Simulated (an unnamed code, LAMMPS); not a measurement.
# Glassy 29TiO2-71Al2O3 (mol %) (137 atoms) in motion, part 2 of 2

Aim: follow glassy 29TiO2-71Al2O3 (mol %) (137 atoms) for a short time with forces from DFT, then look at structure and electrons in the last frame.

unnamed code; Kohn-Sham DFT, PBE, PAW (set soft_2), plane waves.

The cell: 9 Ti, 44 Al and 84 O. The quench rate of 300 K/ps is many orders above laboratory rates. The starting topology of bonds comes from the classical model. Only the Γ point is sampled, in a cell whose shortest periodic width is 11 Å.

So far. Step 3 (Dynamics started at 300 K): Over the second half of 122 fs the temperature averages 358 K with swings of 16 K r.m.s. From first frame to last O has the largest mean square displacement, 0.049 Å² at the end; the farthest move is 0.68 Å. The mean temperature of 358 K lies well off the 300 K of the input, so the thermostat hasn't yet brought the run to equilibrium.

### 4. Distances and neighbours late in the run

The g(r) is a mean over the second half; what follows it is taken at the last frame.

Density 3.26 g/cm³, 11.01 Å³ an atom.

Mean of 14 frames. Pair distribution functions g(r), in bins of 0.2 Å:

```tsv
r (Å)	total	O-O	O-Al	O-Ti	Al-Al	Al-Ti	Ti-Ti
1.60	0.23	0.00	0.57	0.06	0.00	0.00	0.00
1.80	3.33	0.00	7.42	5.17	0.00	0.00	0.00
2.00	0.84	0.00	1.37	3.74	0.00	0.00	0.00
2.20	0.15	0.00	0.29	0.50	0.00	0.00	0.00
2.40	0.31	0.61	0.15	0.12	0.04	0.00	0.00
2.60	0.93	2.06	0.18	0.16	0.67	0.05	0.00
2.80	1.54	3.02	0.27	0.24	2.21	1.07	0.00
3.00	1.32	2.14	0.47	0.23	2.36	1.65	0.00
3.20	1.10	1.02	0.87	0.29	2.67	1.99	0.00
3.40	1.02	0.69	1.18	0.88	1.19	2.05	4.53
3.60	0.78	0.45	1.05	0.97	0.56	1.23	2.33
3.80	0.86	0.60	1.14	1.44	0.48	0.41	1.31
4.00	0.92	0.61	1.27	1.32	0.50	0.70	0.27
4.20	1.02	0.50	1.46	1.74	0.91	0.43	0.71
4.40	1.14	0.69	1.59	1.57	0.77	1.03	1.26
4.60	1.12	1.15	1.09	1.12	1.01	1.38	1.82
4.80	0.96	1.19	0.79	0.95	0.81	0.95	1.13
5.00	0.99	1.53	0.62	0.56	0.87	0.90	0.12
5.20	0.93	1.23	0.64	0.54	1.12	1.25	0.39
5.40	1.02	1.26	0.79	0.71	1.32	0.89	0.29
5.60	0.99	1.08	0.85	0.88	1.14	1.42	1.39
```

Bonds by pair of elements; cutoffs follow the first minimum of g(r), held within bounds set by covalent radii, and pairs that aren't listed don't count as bonded:

```tsv
pair A-B	cutoff (Å)	bonds	mean length (Å)	spread (Å)	shortest (Å)	B about A	A about B
O-Al	2.43	204	1.85	0.138	1.67	2.43	4.64
O-Ti	2.64	45	1.93	0.171	1.73	0.536	5
```

How many atoms have how many bonded neighbours:

```tsv
element	mean	2	3	4	5	6
Al	4.64	0	0	21	18	5
O	2.96	13	61	10	0	0
Ti	5	0	0	2	5	2
```

Bond angles, per cent of each kind in bins of 5°:

```tsv
angle (°)	O-Al-O	Al-O-Al	O-Ti-O	Al-O-Ti
65–70	0.3	0.0	1.1	0.0
70–75	1.8	0.0	5.4	0.0
75–80	5.5	2.2	9.8	1.5
80–85	6.8	3.9	8.7	2.9
85–90	9.4	6.1	6.5	4.3
90–95	10.8	5.6	7.6	8.7
95–100	9.7	9.4	14.1	7.2
100–105	13.6	8.9	9.8	7.2
105–110	8.1	7.8	2.2	7.2
110–115	8.4	12.8	7.6	7.2
115–120	5.8	7.8	4.3	5.8
120–125	2.6	8.9	4.3	10.1
125–130	2.1	7.2	1.1	4.3
130–135	2.6	6.1	2.2	5.8
135–140	1.6	2.2	1.1	15.9
140–145	1.8	2.2	2.2	4.3
145–150	0.3	2.8	2.2	1.5
150–155	1.3	1.7	1.1	1.5
155–160	1.3	1.1	4.3	0.0
160–165	1.8	1.1	0.0	1.5
165–170	2.4	1.1	3.3	2.9
170–175	1.1	0.6	1.1	0.0
175–180	0.8	0.6	0.0	0.0
```

Bond angles (no mean is given where the spread exceeds 20°):

```tsv
angle	count	mean (°)	spread (°)
O-Al-O	381	-	-
Al-O-Al	180	-	-
O-Ti-O	92	-	-
Al-O-Ti	69	-	-
Ti-O-Ti	7	137	12.9
```

Oxygen atoms by the number of network formers (Si, P, Ge, B, Al, As, Ga) bound to them:

```tsv
network formers bound to O	O atoms	per cent
0	2	2.4
1	10	11.9
2	30	35.7
3	34	40.5
4	8	9.5
```

Network units: each former by its oxygen neighbours and how many of them bridge to another former:

```tsv
former	O neighbours	bridging O	atoms
Al	4	3	4
Al	4	4	17
Al	5	3	1
Al	5	4	3
Al	5	5	14
Al	6	5	1
Al	6	6	4
```

Bond length by coordination (bonds to H left out):

```tsv
element	coordination	atoms	mean bond length (Å)
Al	4	21	1.78
Al	5	18	1.89
Al	6	5	1.95
O	2	13	1.75
O	3	61	1.86
O	4	10	1.99
Ti	4	2	1.82
Ti	5	5	1.95
Ti	6	2	1.97
```

Rings of the network by King's shortest-path rule, up to 12 atoms, one path for each pair of neighbours; H, halogens, alkali and alkaline-earth atoms are left out, and the last column divides by all other atoms, bonded or not:

```tsv
ring size (atoms)	rings	per network atom
4	43	0.314
6	102	0.745
8	121	0.883
10	34	0.248
12	3	0.022
```

First main peaks of g(r), for some of the pairs, lie near 2.8 Å (O-O), 1.8 Å (O-Al), 1.9 Å (O-Ti), 3.2 Å (Al-Al), 3.3 Å (Al-Ti) and 3.5 Å (Ti-Ti). By these cutoffs 48 % of Al atoms have 4, 73 % of O atoms have 3 and 56 % of Ti atoms have 5 bonded neighbours. Counting bonds to Al alone, not to Ti, 36 % of the oxygens join two of these atoms and 12 % one; 40 % join three; 10 % join four; 2 % join none. The commonest Al unit has 4 oxygens, 4 of them shared with other formers (17 of 44 atoms). Rings of 8 atoms are the most common (40 % of those counted); sizes run from 4 to 12, where the search stops.

### 5. Single point at the last frame

The last frame is solved again with fuller output, to read the electronic structure of a thermally displaced geometry.

The input, input.yaml:

```yaml
crystal:
  lattice:
    - [11.46801, 0.0, 0.0]
    - [0.0, 11.46801, 0.0]
    - [0.0, 0.0, 11.46801]
  atoms:
    - { symbol: Ti, position: [0.44824, 0.8184, 0.38174] }
    - { symbol: Ti, position: [0.34782, 0.53137, 0.82036] }
    - { symbol: Ti, position: [0.14734, 0.78142, 0.43234] }
    - { symbol: Ti, position: [0.78797, 0.45549, 0.55139] }
    - { symbol: Ti, position: [0.2608, 0.36489, 0.06277] }
    - { symbol: Ti, position: [0.82945, 0.75155, 0.54277] }
    - { symbol: Ti, position: [0.33595, 0.07983, 0.16711] }
    - { symbol: Ti, position: [0.45454, 0.51858, 0.33496] }
    - { symbol: Ti, position: [0.98314, 0.93526, 0.215] }
    - { symbol: Al, position: [0.39628, 0.61047, 0.05819] }
    - { symbol: Al, position: [0.00678, 0.16064, 0.60791] }
    - { symbol: Al, position: [0.81771, 0.56053, 0.19903] }
    - { symbol: Al, position: [0.94276, 0.52688, 0.78118] }
    - { symbol: Al, position: [0.73578, 0.07141, 0.17717] }
    - { symbol: Al, position: [0.7394, 0.74337, 0.78998] }
    - { symbol: Al, position: [0.14782, 0.74596, 0.91512] }
    - { symbol: Al, position: [0.5923, 0.46822, 0.10946] }
    - { symbol: Al, position: [0.75306, 0.50349, 0.93311] }
    - { symbol: Al, position: [0.18294, 0.56843, 0.22666] }
    - { symbol: Al, position: [0.74723, 0.95342, 0.94896] }
    - { symbol: Al, position: [0.65197, 0.72273, 0.05013] }
    - { symbol: Al, position: [0.61173, 0.12964, 0.61496] }
    - { symbol: Al, position: [0.50987, 0.94, 0.07213] }
    - { symbol: Al, position: [0.67067, 0.99393, 0.42325] }
    - { symbol: Al, position: [0.40452, 0.79812, 0.91056] }
    - { symbol: Al, position: [0.36545, 0.75549, 0.62711] }
    - { symbol: Al, position: [0.24091, 0.93863, 0.77927] }
    - { symbol: Al, position: [0.52129, 0.31492, 0.47458] }
    - { symbol: Al, position: [0.01144, 0.53012, 0.04533] }
    - { symbol: Al, position: [0.12668, 0.06028, 0.36888] }
    - { symbol: Al, position: [0.42517, 0.15679, 0.75167] }
    - { symbol: Al, position: [0.2434, 0.33853, 0.38727] }
    [... 99 atom lines left out ...]
    - { symbol: O, position: [0.42448, 0.64737, 0.90274] }
    - { symbol: O, position: [0.02221, 0.61052, 0.68872] }
    - { symbol: O, position: [0.15841, 0.36716, 0.51532] }
    - { symbol: O, position: [0.5978, 0.77293, 0.74281] }
    - { symbol: O, position: [0.30997, 0.06102, 0.85253] }
    - { symbol: O, position: [0.35651, 0.28619, 0.16169] }
kpoints:
  mp_grid: { grid: [1, 1, 1] }
hamiltonian:
  xc: pbe
scf:
  occupations: { method: fermi_dirac, width: 0.05 }
output:
  forces: true
  stress: true
  populations: true
  dos:
    method: { smearing: { sigma: 0.15 } }
    de: 0.1
    projected: { site_lists: { Al: [Al], O: [O], Ti: [Ti] } }
  eigenvalues: true
  write_density: true
  write_potential: true
  volumetric_format: npy
```

Started as:

```bash
dft run input.yaml --threads 4 --pin off --max-ram 8192MiB --backend cpu --events-out ev --progress --plain --runs-dir out
```

Numbers of over 12 decimals in the logs are rounded to 6 here.

The log of the run:

```text
[...]
Crystal: 137 atoms, lattice volume = 1508.218 Å³
Basis set: ecut = 420 eV, 29423 PW (Γ), exchange–correlation on 160×160×160 points (8 copies of the dense FFT grid, shifted against one another)
Bands: 509, of which v1, the nominal top of the filled ones, is band 372 counted from 1 (371 counted from 0)
Symmetry: 1 space group operations
[...]
k-points: 1
[...]
SCF iter   1: F=—  HF=-93982.299270 eV  |F-HF|=—  |Δ(HF+E_count)|=         —  Δρ=3.70e-3  dr2=2.03e-1  ethr=1.77e-3  ⟨swp⟩=6.0  Hψ=2205  notcnv=0  defer=31
[...]
SCF iter  11: F=-93982.276502 eV  HF=-93982.276502 eV  |F-HF|=2.33e-8  |Δ(HF+E_count)|=   1.32e-7  Δρ=1.75e-6  dr2=4.84e-8  ethr=1.34e-11  ⟨swp⟩=16.0  Hψ=4258  notcnv=0
SCF 1 converged in 11 iterations: F = -93982.276502 eV  dr2 = 4.84e-8
[...]
SCF converged after 11 iterations
Free energy (F): -93982.276502 eV
[...]
Internal energy: -93982.276502 eV  (E = F + TS)
E sigma→0 (E₀):  -93982.276502 eV
Fermi energy:    7.070295 eV
[...]
--- Forces (eV/Å), atoms counted from 1 ---
  atom   1  Ti    -0.83717943    -1.30033189     1.09101166
  atom   2  Ti     0.33440740     0.42594473     0.15459741
  atom   3  Ti     0.45462181     0.39825607     0.33846760
  atom   4  Ti     2.43617447    -0.18054411     0.35121973
  atom   5  Ti     0.24154057    -1.58810136     0.84880276
  atom   6  Ti     2.12659821    -0.07201195     0.52202666
  atom   7  Ti     0.22343486     1.06274666     0.38548459
  atom   8  Ti    -1.19448303    -1.03684679     0.63221738
  atom   9  Ti    -0.04176683     2.35638344    -0.24852677
  atom  10  Al     0.52106363     1.84455572     0.26124817
  atom  11  Al     0.64999190     1.00785167     0.02471194
  atom  12  Al     0.67679279     0.17943670    -0.06780448
  atom  13  Al    -0.14586767     0.59225092    -0.99901033
  atom  14  Al     0.67242190    -0.76762676    -0.43739647
[...]
atom 136  O      0.10363389     0.63303151    -0.31875128
  atom 137  O     -0.30505082     0.00127149    -0.70454504
  max |Σ_I F_I| component: 2.11e-4 eV/Å
--- Stress (GPa, compression-positive) ---
        6.138300       0.910912       0.907743
        0.910922       5.594208       0.043013
        0.907740       0.043017       6.259358
  P = ⅓ Tr σ = 5.9973 GPa (59.973 kbar)
--- Band table (eV) ---
[...]
--- Löwdin populations: 137 sites ---
  site symbol       q [e]
     0     Ti     10.6379
     1     Ti     10.5334
     2     Ti     10.5363
[...]
136      O      6.6542
  spilling = 0.007194 (of n_electrons = 744.000000)
```

Wall time 35 s (4 threads of Arm Neoverse V2, shared host); peak memory 2.3 GiB; 2.2 min of CPU time.

Numbers from this run:

- free energy: -93982.2765 eV
- free energy per atom: -686.0020 eV/atom
- SCF cycles: 11
- pressure: 5.997 GPa
- r.m.s. force component: 0.798 eV/Å
- longest force: 2.971 eV/Å
- Fermi energy: 7.07 eV
- gap (highest filled to lowest empty level): 2.238 eV
- spilling of the projection: 0.007194

Neighbours are counted within 2.43 Å (O-Al), 2.64 Å (O-Ti), the cutoffs taken from the dynamics.

Length of the force by element and coordination:

```tsv
element	coordination	atoms	mean length of the force (eV/Å)	spread	least	most
Al	all	44	1.36	0.619	0.282	2.71
Al	4	21	1.36	0.641	0.282	2.71
Al	5	18	1.34	0.611	0.453	2.58
Al	6	5	1.48	0.539	1.00	2.52
O	all	84	1.12	0.586	0.198	2.97
O	2	13	0.817	0.338	0.302	1.31
O	3	61	1.22	0.635	0.198	2.97
O	4	10	0.941	0.260	0.459	1.45
Ti	all	9	1.65	0.659	0.563	2.47
Ti	4	2	1.85	0.0379	1.82	1.89
Ti	5	5	1.89	0.652	0.693	2.47
Ti	6	2	0.858	0.295	0.563	1.15
```

Löwdin charges by element and coordination (they lack the spilled electrons, 0.039 e an atom on average):

```tsv
element	coordination	atoms	mean charge (e)	spread	least	most
Al	all	44	1.32	0.0353	1.24	1.38
Al	4	21	1.33	0.0256	1.29	1.37
Al	5	18	1.31	0.0349	1.26	1.38
Al	6	5	1.27	0.0231	1.24	1.31
O	all	84	-0.781	0.0776	-0.875	-0.521
O	2	13	-0.735	0.128	-0.875	-0.521
O	3	61	-0.785	0.0634	-0.862	-0.633
O	4	10	-0.818	0.0224	-0.862	-0.791
Ti	all	9	1.44	0.0418	1.36	1.51
Ti	4	2	1.39	0.0277	1.36	1.42
Ti	5	5	1.46	0.0333	1.41	1.51
Ti	6	2	1.44	0.0258	1.42	1.47
```

States in the cell by windows of 1 eV, zero at the Fermi level; the larger projections on atomic orbitals stand beside the total:

```tsv
from (eV)	to (eV)	total	O p	Ti d	Al p	O s
-18	-17	40.7	0.2	0.8	4.0	34.0
-17	-16	1.9	0.0	0.0	0.2	1.5
-16	-9	0.0	0.0	0.0	0.0	0.0
-9	-8	7.3	5.4	0.1	0.4	0.2
-8	-7	42.0	31.1	1.1	3.0	1.0
-7	-6	58.4	44.3	2.6	6.2	1.3
-6	-5	81.9	64.7	5.0	7.6	1.4
-5	-4	93.2	79.0	4.5	5.8	1.2
-4	-3	95.8	86.2	3.0	3.5	0.9
-3	-2	86.0	80.4	1.7	1.8	0.6
-2	-1	39.2	37.1	0.5	0.7	0.3
-1	0	0.2	0.2	0.0	0.0	0.0
0	1	0.5	0.1	0.5	0.0	0.0
1	2	28.5	3.9	23.0	0.5	0.3
2	3	27.5	4.5	18.9	0.7	1.1
3	4	19.7	3.7	12.5	0.9	1.2
4	5	27.3	5.4	9.4	4.6	3.1
```

Between -26 and -18 eV lie 125 more states.

The stored curve holds about 672 of the 744 electrons; the rest, give or take the few that broadening carries across the Fermi level, lie in deeper levels below its range.

The levels nearest the highest filled one (over half full), pooled over k-points and spins:

```tsv
level less the highest filled one (eV)	occupation
-0.383	2
-0.310	2
-0.245	2
-0.158	2
-0.0732	2
0	2
2.24	0
2.33	0
2.43	0
2.48	0
2.54	0
2.61	0
```

Valence density in the ab plane at fractional z = 0.058, with atoms of Ti and Al and O within 0.2 Å of it. It is the smooth field of the valence electrons, not physical close to the nuclei.

Values in e/Å³, 13 rows by 16 columns, each cell a mean:
```
0.0 0.0 0.1 0.0 0.1 0.1 0.2 0.1 0.1 0.6 2.8 1.4 0.2 0.3 0.3 0.1
0.0 0.1 0.1 0.2 0.3 0.2 0.2 0.2 0.2 0.3 0.8 0.4 0.1 0.0 0.0 0.0
0.0 0.1 0.1 0.3 0.6 0.2 0.2 1.5 2.1 0.4 0.1 0.1 0.1 0.0 0.0 0.0
0.3 0.5 0.1 0.1 0.2 0.1 0.2 2.2 3.2 0.5 0.1 0.1 0.1 0.0 0.0 0.0
0.8 1.2 0.2 0.1 0.2 0.2 0.1 0.2 0.2 0.3 0.3 0.1 0.1 0.1 0.1 0.1
0.2 0.3 0.2 0.1 0.1 0.2 0.1 0.1 0.2 0.7 1.0 0.2 0.3 1.9 1.5 0.2
0.1 0.5 1.1 0.4 0.3 0.6 0.3 0.1 0.1 0.3 0.4 0.1 0.4 3.3 2.5 0.3
0.1 0.2 0.7 1.8 3.7 0.7 0.1 0.1 0.3 0.5 0.2 0.1 0.1 0.2 0.2 0.1
0.4 0.1 0.1 2.7 6.1 0.9 0.1 0.1 2.0 4.6 0.7 0.0 0.0 0.0 0.1 0.5
3.2 0.2 0.1 0.2 0.2 0.2 0.1 0.1 0.7 1.5 0.3 0.1 0.0 0.0 0.4 4.0
0.8 0.1 0.4 0.9 0.3 0.1 0.1 0.5 0.6 0.2 0.2 0.7 0.5 0.1 0.2 1.0
0.0 0.1 0.8 2.6 0.7 0.1 0.4 4.0 3.2 0.3 0.2 1.3 0.9 0.3 0.4 0.1
0.0 0.0 0.1 0.3 0.1 0.1 0.2 0.9 0.8 0.2 0.3 0.3 0.2 0.9 1.4 0.3
```
Columns run along a (11.5 Å), rows up along b (11.5 Å). Atoms in or near the plane, at fractional coordinates: Ti at (0.26, 0.36), Al at (0.40, 0.61), Al at (0.65, 0.72), Al at (0.51, 0.94), Al at (0.01, 0.53), O at (0.49, 0.10), O at (0.86, 0.52), O at (0.57, 0.32), O at (0.99, 0.25), O at (0.50, 0.75).

Electrostatic potential energy in the ab plane at fractional z = 0.058, with atoms of Ti and Al and O within 0.2 Å of it. With pseudopotentials it is smooth inside the atoms' cores, unlike the true potential.

Ten even steps from '_' (-30 eV) to '@' (13 eV), each cell a mean:
```
@@@@@@@@@@@@@@@@@@@@@@@@%%##++++**++++##==..==%%%%%%@@@@%%@@@@@@
@@@@@@@@@@@@@@@@@@@@@@@@%%##++++##**++**::__--##%%%%@@@@@@@@@@@@
@@@@@@@@@@@@@@%%%%%%@@@@@@%%**++==++**%%##**%%@@@@@@@@@@@@@@@@@@
@@@@@@@@@@@@%%%%####%%@@@@@@%%######%%%%%%%%@@@@@@@@@@@@@@@@@@@@
@@@@@@@@@@@@%%######%%@@@@@@%%++==**%%##****##%%@@@@@@@@@@@@@@@@
@@@@@@@@@@@@%%%%%%%%%%@@@@@@++____..**++++++==**%%@@@@@@@@@@@@@@
@@@@@@@@@@@@@@@@@@@@%%%%%%%%**..__--**++####++++%%@@@@@@@@@@@@@@
@@##++##@@@@@@@@@@@@%%**++++**##%%%%##++++++==**%%@@@@@@@@@@@@@@
%%##**%%@@@@@@@@@@%%**==****==**%%@@%%##****##%%%%@@@@@@@@@@@@@@
++++##%%@@@@@@@@@@%%++==****==**%%%%%%##**%%%%@@@@@@@@%%%%%%##**
**++++##@@@@@@@@@@%%##++++==++##%%%%##**++##%%@@@@%%==..::**++++
##**++##%%%%@@@@@@%%%%######%%%%%%**++++++##%%%%%%%%..____--++++
==++**##++++##%%######%%%%@@@@%%##++======**%%%%%%@@**--==####++
##%%%%%%##****==::--++%%@@@@@@@@%%**++++++##%%%%@@@@@@@@@@@@@@%%
@@@@@@@@%%##--______::**%%@@@@@@@@##++**%%%%@@@@@@@@@@@@@@@@@@@@
@@@@@@@@%%##--______::**%%@@@@@@%%::__..**@@@@@@@@@@@@@@@@@@@@@@
==%%@@@@@@%%**--::::++%%@@@@@@@@%%..____**@@@@@@@@@@@@@@@@@@##==
__==@@@@@@@@%%######%%@@@@@@@@@@%%##++**%%@@@@@@@@@@@@@@@@%%::__
..**@@@@@@@@@@@@@@@@@@@@@@@@@@@@%%##****##%%@@@@@@@@@@@@@@%%==..
%%@@@@@@@@%%####%%@@@@@@@@@@@@%%####****##%%%%##%%@@@@%%##%%%%%%
@@@@@@@@@@++....**%%%%%%@@%%++....++####%%%%**--++%%%%##****##%%
@@@@@@@@@@**::--##%%%%%%%%%%::____==%%@@@@@@##****%%%%######%%%%
@@@@@@@@@@@@%%%%%%%%%%%%%%%%**----##@@@@@@@@%%%%%%%%%%##++##%%@@
@@@@@@@@@@@@@@@@@@%%%%%%%%%%##**++**##%%@@%%%%%%%%%%%%**==**@@@@
```
Columns run along a (11.5 Å; values clipped at the 3rd and 97th percentile), rows up along b (11.5 Å). Atoms in or near the plane, at fractional coordinates: Ti at (0.26, 0.36), Al at (0.40, 0.61), Al at (0.65, 0.72), Al at (0.51, 0.94), Al at (0.01, 0.53), O at (0.49, 0.10), O at (0.86, 0.52), O at (0.57, 0.32), O at (0.99, 0.25), O at (0.50, 0.75).

Mean Löwdin charges: Al +1.32, O -0.78, Ti +1.44 e (they miss 0.72 % of the electrons, so they add up to more than the cell's charge). The largest share in the top eV of filled states is O p (96 % of the projected weight), and in the lowest eV of empty states Ti d (81 % of the projected weight).

A closer look about O90, which has 2 bonded neighbours where the commonest count for O is 3: 8 atoms, nearest first, numbered in the order of the input, with positions taken from that point.

```tsv
atom	x	y	z	distance (Å)	bonds	Löwdin charge (e)	Fx	Fy	Fz (eV/Å)
O90	0.00	0.00	0.00	0.00	2	-0.68	-0.29	-0.26	-0.46
Al48	1.52	-0.80	-0.13	1.72	5	1.28	0.50	-0.65	-0.53
Ti9	-1.61	0.48	0.60	1.79	5	1.44	-0.04	2.36	-0.25
O77	-0.50	0.30	2.56	2.62	3	-0.71	-0.80	-1.38	0.31
O123	1.70	-0.90	-2.03	2.80	3	-0.84	-0.35	0.10	0.00
O78	-2.60	-0.93	0.75	2.86	2	-0.64	0.03	-0.75	0.63
O122	0.93	2.63	-0.78	2.90	2	-0.67	0.32	-0.09	-1.05
O65	2.93	0.28	-0.08	2.94	3	-0.76	-0.07	0.92	0.16
```

The column of bonds counts only the pairs O-Al within 2.43 Å, O-Ti within 2.64 Å; other neighbours, such as metal atoms beside each other in a compound, aren't counted, and periodic images can show an atom twice.

### 6. Results

```json
{
  "mean temperature, second half": "358 K",
  "temperature swing, second half": "16.37 K",
  "free energy per atom": "-686.0020 eV/atom",
  "pressure": "5.997 GPa",
  "r.m.s. force component": "0.798 eV/Å",
  "gap (highest filled to lowest empty level)": "2.238 eV",
  "wall time of the 2 DFT runs": "30 min"
}
```

**Reading.** Over the second half of 122 fs the temperature averages 358 K with swings of 16 K r.m.s. The mean temperature of 358 K lies well off the 300 K of the input, so the thermostat hasn't yet brought the run to equilibrium. The count of bonds goes from 239 in the first frame to 249 in the last, by one set of cutoffs: 1 pairs passed out of them and 11 came within. The run spans 0.12 ps, too short for its means to be equilibrium values. By these cutoffs 48 % of Al atoms have 4, 73 % of O atoms have 3 and 56 % of Ti atoms have 5 bonded neighbours. Counting bonds to Al alone, not to Ti, 36 % of the oxygens join two of these atoms and 12 % one; 40 % join three; 10 % join four; 2 % join none.

The highest filled and lowest empty levels differ by 2.24 eV (at Γ alone); a semilocal functional tends to put such gaps too low. In a disordered cell it changes from sample to sample, and tail or defect levels can set it.

Caveats: The starting topology of bonds comes from the classical model; in DFT 1 of its 239 bonded pairs passed out of the cutoffs and 11 came within them. The pressure of 6.0 GPa is that of one thermal frame at a volume set beforehand, without the kinetic term.

[Logs are printed without paths, hosts, clocks, repeated set-up lines and the standing remarks that a program may print on its own settings, such as how far it seeks lower states.]

[Hosts, paths, dates, database ids (printed as entryN), source tags and the programs' standing remarks are cut or masked in the printed files.]
